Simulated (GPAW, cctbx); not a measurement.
# How far are the atoms of K2TlSnCl6 from free atoms?

Question: by how much does bonding change the X-ray structure factors of K2TlSnCl6, how firmly does DFT give the change, and what does a routine refinement make of it?

The start was made by putting kin elements into a known structure type; the compound need not exist, or be stable, in this form. All numbers below are calculated.

### 1. Relax the structure

The density hangs on the geometry, so cell and atoms are relaxed first, with the symmetry held. The cutoff is set higher than for the density because stress converges slowly with plane waves.

Settings: GPAW 26.7.0, PBE, 570 eV, 2×2×2 k-points, Fermi–Dirac width 0.05 eV, BFGS to 0.03 eV/Å.

```text
cell
1.0
     0.000000000    5.616000000    5.616000000
     5.616000000    0.000000000    5.616000000
     5.616000000    5.616000000    0.000000000
Tl Sn K Cl
1 1 2 6
Direct
0.500000000 0.500000000 0.500000000
0.000000000 0.000000000 0.000000000
0.250000000 0.250000000 0.250000000
0.750000000 0.750000000 0.750000000
0.773000000 0.773000000 0.227000000
0.773000000 0.227000000 0.773000000
0.227000000 0.773000000 0.227000000
0.227000000 0.773000000 0.773000000
0.227000000 0.227000000 0.773000000
0.773000000 0.227000000 0.227000000
```

```console
$ OMP_NUM_THREADS=1 mpirun -n 4 gpaw python run.py > gpaw.log
```

```text
BFGS:    0      -33.093747        0.624173
BFGS:    1      -33.125486        0.550768
BFGS:    2      -33.243247        0.092954
BFGS:    3      -33.245677        0.108228
...
BFGS:    7      -33.253448        0.075321
BFGS:    8      -33.255760        0.055847
BFGS:    9      -33.256842        0.017139
cell  7.8682 7.8682 7.8682  60.00 60.00 60.00
volume 344.436 A^3, largest force 0.017 eV/A, largest stress 0.00 GPa
```

After 9 steps the volume has changed by -2.8 % and the energy by -0.163 eV; the largest stress left is 0.00 GPa. It took 1.8 min on 4 cores of Intel(R) Xeon(R) Platinum 8488C (Sapphire Rapids) (shared host), peak memory 1.2 GiB.

Relaxed structure: Fm-3m (no. 225), a = 11.1273 Å, b = 11.1273 Å, c = 11.1273 Å, α = 90.00°, β = 90.00°, γ = 90.00°.

| atom | mult. | x | y | z |
| --- | --- | --- | --- | --- |
| Tl1 | 4 | 1/2 | 0 | 0 |
| Sn1 | 4 | 0 | 0 | 0 |
| K1 | 8 | 1/4 | 3/4 | 3/4 |
| Cl1 | 24 | 0 | 0 | 0.7636 |

### 2. Density and charge transfer

X-rays see the whole electron density, so the PAW density is rebuilt with its core regions. Subtracting spherical free atoms from the same code cancels the cores and leaves the deformation density Δρ, the part due to bonding.

Settings: PBE, 450 eV, 3×3×3 k-points, Fermi–Dirac width 0.05 eV; primitive cell of 10 atoms.

```console
$ OMP_NUM_THREADS=1 mpirun -n 4 gpaw python run.py > gpaw.log
```

```text
|iter:   1|       0s |  -33.970483 | -0.19 |       |
|iter:   2|       1s |  -33.765292 | -1.54 | -1.26 |
|iter:   3|       2s |  -32.863531 | -1.40 | -1.31 |
...
|iter:   8|       8s |  -32.775213c| -6.10 | -3.78 |
|iter:   9|       9s |  -32.775216c| -7.00 | -4.24c|
|iter:  10|      10s |  -32.775216c| -7.55c| -5.06c|
```

```text
grid (80, 80, 80)  electrons 271.000  moved by bonding 1.944 e
deformation density beyond 0.5 A of the nuclei: max 0.064, min -0.070 e/A^3
atom        x       y       z   Voronoi charge  moment
Tl1    0.5000  0.5000  0.5000      0.231       0.00
Sn2    0.0000  0.0000  0.0000      0.372       0.00
K 3    0.2500  0.2500  0.2500      0.329       0.00
K 4    0.7500  0.7500  0.7500      0.329       0.00
Cl5    0.7636  0.7636  0.2364     -0.210       0.00
Cl6    0.7636  0.2364  0.7636     -0.210       0.00
Cl7    0.2364  0.7636  0.2364     -0.210       0.00
Cl8    0.2364  0.7636  0.7636     -0.210       0.00
Cl9    0.2364  0.2364  0.7636     -0.210       0.00
Cl10   0.7636  0.2364  0.2364     -0.210       0.00
mean inner potential of superposed free atoms 9.725 V
total magnetic moment 0.000 muB
```

Deformation density in a plane through the shortest contact of the Sn atom at the origin, in 0.01 e/Å³ (clipped at ±99); x from -1.6 to 4.2 Å, y from 2.4 down to -2.4 Å:

```text
  0   2   4   0   .   .   4   2   1   0  -1  -1  -1   0   0   1
  0   1   2   2  -2   1   3   1   0   0   0   0   0   0   0   0
  0   0   1   4   6   5   2   0   0   0   0   0   0   0   0  -1
  0  -1  -2   0   2   1  -1  -2  -1   1   2   2   2   1   0  -1
  1  -1  -4  -4  -2  -3  -4  -2   1   2   4   6   4   1   0  -1
  4   1  -4   1   .   1  -3   0   4   3  -2   .  -1   1   1   0
  6   3  -2   .   .   .  -1   1   6   2   .   .   .  -1   2   0
  4   1  -4   0   .   1  -3   0   4   3  -1   .  -1   1   1   0
  1  -1  -4  -4  -2  -3  -4  -2   1   2   4   6   4   2   0  -1
  0  -1  -2   0   2   1  -1  -2  -1   1   2   2   2   1   0  -1
  0   0   1   4   6   5   2   0   0   0   0   0   0   0   0  -1
  0   1   2   2  -2   1   3   1   0   0   0   0   0   0   0   0
  0   2   4   0   .   .   4   2   1   0  -1  -1  -1   0   0   1
```

Atoms in or within 0.15 Å of the plane: Sn (0.0, 0.0), Cl (2.6, 0.0) Å. Dots mark points within about 0.45 Å of a nucleus; large values next to them are atomic features.

Cl gains most (-0.21 e) and Sn loses most (+0.37 e); Cl is the most electronegative element, but the order of the others doesn't follow electronegativity. Such charges fall far short of formal ones, since overlapping free atoms already put density on their neighbours. Along the shortest contact from the Sn atom at the map's origin, Sn–Cl at 2.63 Å, Δρ is +0.04 e/Å³ at the midpoint and highest, +0.06, 1.66 Å from Sn (points within 0.5 Å of a nucleus left out): little piles up between the atoms. At the midpoints of other shortest contacts it is +0.01 (Tl–Cl, 2.93 Å) e/Å³. Point values carry grid noise of about 0.01 e/Å³. The run needed 10 iterations, 26 s.

### 3. Structure factors

The Fourier components of Δρ, added to those of the free atoms, give the static X-ray structure factors; the Mott–Bethe relation turns them into the Fourier components V of the potential that fast electrons feel.

```text
static structure factors of the conventional cell: F in electrons, V (Mott-Bethe) in volts
   h  k  l      d  |F| table  |F| free   |F| DFT   change   |V| free  |V| DFT  change %
   1  1  1  6.4243    90.167    89.975    89.894   -0.081     0.102    0.091    -10.9
   0  2  0  5.5637   487.558   487.137   488.436    1.298     2.352    2.218     -5.7
   0  2  2  3.9341   493.667   493.724   491.238   -2.486     2.586    2.714      4.9
   1  3  1  3.3550   127.502   127.362   127.816    0.453     0.296    0.279     -5.7
   2  2  2  3.2122    23.977    23.756    19.990   -3.766     1.848    1.719     -7.0
   0  4  0  2.7818   859.756   860.004   862.566    2.563     5.565    5.499     -1.2
   1  3  3  2.5528   155.323   155.272   155.821    0.549     0.564    0.552     -2.1
   0  4  2  2.4881   418.013   417.980   418.441    0.461     1.733    1.724     -0.5
   2  4  2  2.2714   436.444   436.185   436.843    0.658     1.715    1.704     -0.7
   3  3  3  2.1414   178.111   178.150   178.648    0.497     0.750    0.742     -1.0
   1  5  1  2.1414    59.320    59.140    58.735   -0.405     0.223    0.217     -2.8
   0  4  4  1.9670   747.150   747.527   747.143   -0.383     4.129    4.134      0.1
   1  5  3  1.8809    87.689    87.580    87.543   -0.038     0.035    0.036      1.3
   2  4  4  1.8546   378.013   377.866   377.610   -0.256     1.332    1.335      0.2
```

The largest X-ray change is -3.77 e on 222, 15.9 % of |F|. For electrons V goes as (Z − F)/g², so a change of F counts against Z − F, which is small at low angle and wherever the atoms' terms cancel: |V| of 111 moves by -10.9 % (0.10 to 0.09 V) against -0.1 % in |F|. The tabulated Hartree–Fock atoms differ from the free DFT atoms by up to 0.42 e, so the choice of reference atom matters too.

### 4. Which functional?

The same geometry is run with other functionals, to see whether the bonding signal is larger than the spread between approximations. Free atoms are LDA for LDA and PBE otherwise; meta-GGAs and hybrids keep PBE cores. Any other changed setting is in the row's label.

| run | ΔF 222 (e) | ΔF 040 (e) | ΔF 022 (e) | q(Cl) (e) | moved (e) | time |
| --- | --- | --- | --- | --- | --- | --- |
| PBE | -3.766 | +2.563 | -2.486 | -0.210 | 1.944 | 26 s |
| LDA | -3.332 | +2.090 | -2.405 | -0.202 | 1.790 | 20 s |
| r2SCAN | -3.820 | +2.639 | -2.603 | -0.225 | 2.134 | 71 s |

At the base's settings ΔF(222) spans -3.820 to -3.332 e, a spread of 13 % of the PBE value; over the three listed reflections the spread is at most 21 %, so sign and size hold across the functionals. Times are from shared hosts.

### 5. What a spherical-atom refinement makes of it

Routine crystallography fits spherical atoms. To see the bias, intensities are simulated from tabulated atoms plus the DFT change ΔF, so that bonding alone can misfit (11574 reflections of the full sphere, merged to the counts below, to 0.5 Å, 1.5 % proportional noise plus counting noise, assumed isotropic U as listed, Δρ smeared by the mean U) and refined with cctbx over different ranges.

| range | data | R1 | GooF | U Tl1 (true 0.0055) | U Sn1 (true 0.0067) | U K1 (true 0.0094) | U Cl1 (true 0.0098) | largest shift (Å) | Δρ max, min (e/Å³) |
| --- | --- | --- | --- | --- | --- | --- | --- | --- | --- |
| all data | 344 | 0.0025 | 1.09 | 0.0055 | 0.0067 | 0.0094 | 0.0098 | 0.0000 | 0.18, -0.14 |
| low resolution, d > 0.84 | 89 | 0.0026 | 1.43 | 0.0055 | 0.0067 | 0.0095 | 0.0098 | 0.0002 | 0.11, -0.08 |
| high order, d < 0.75 | 223 | 0.0026 | 0.99 | 0.0055 | 0.0067 | 0.0094 | 0.0098 | 0.0000 | 0.14, -0.13 |
| occupancies free, d > 0.7 | 143 | 0.0024 | 1.18 | 0.0055 | 0.0067 | 0.0096 | 0.0099 | 0.0000 | 0.13, -0.11 |

With all data GooF is 1.09, diluted by the many high-angle data; the misfit shows at low resolution; the top residual peak lies 1.16 Å from Cl and 1.47 Å from Sn, between them. No U is off by more than 3 s.u. at low resolution. With Tl1 held at 1 and the scale free, the other occupancies refine to Sn1 1.000(0.001), K1 1.005(0.003) and Cl1 1.004(0.001), on sites that are all full: they absorb part of the misfit, and only ratios to the fixed site mean anything.

### 6. Answer

Bonding moves 1.94 e in the primitive cell of K2TlSnCl6 and changes the structure factors of the conventional cell in the table above by at most 3.77 e (222, 15.9 %). The shortest bond, Sn–Cl, has Δρ = +0.04 e/Å³ at its midpoint. At the base's settings ΔF(222) spans -3.820 to -3.332 e, a spread of 13 % of the PBE value; over the three listed reflections the spread is at most 21 %, so sign and size hold across the functionals. With all data GooF is 1.09, diluted by the many high-angle data. Limits: static density, frozen cores, no spin–orbit coupling.

[Outputs are excerpts: Python notices, other lines and further rows are left out; steps that failed or that the build refused (PBEsol, TPSS) are not shown.]

[Logs are printed without paths, hosts, clocks, repeated set-up lines and the standing remarks that a program may print on its own settings, such as how far it seeks lower states.]
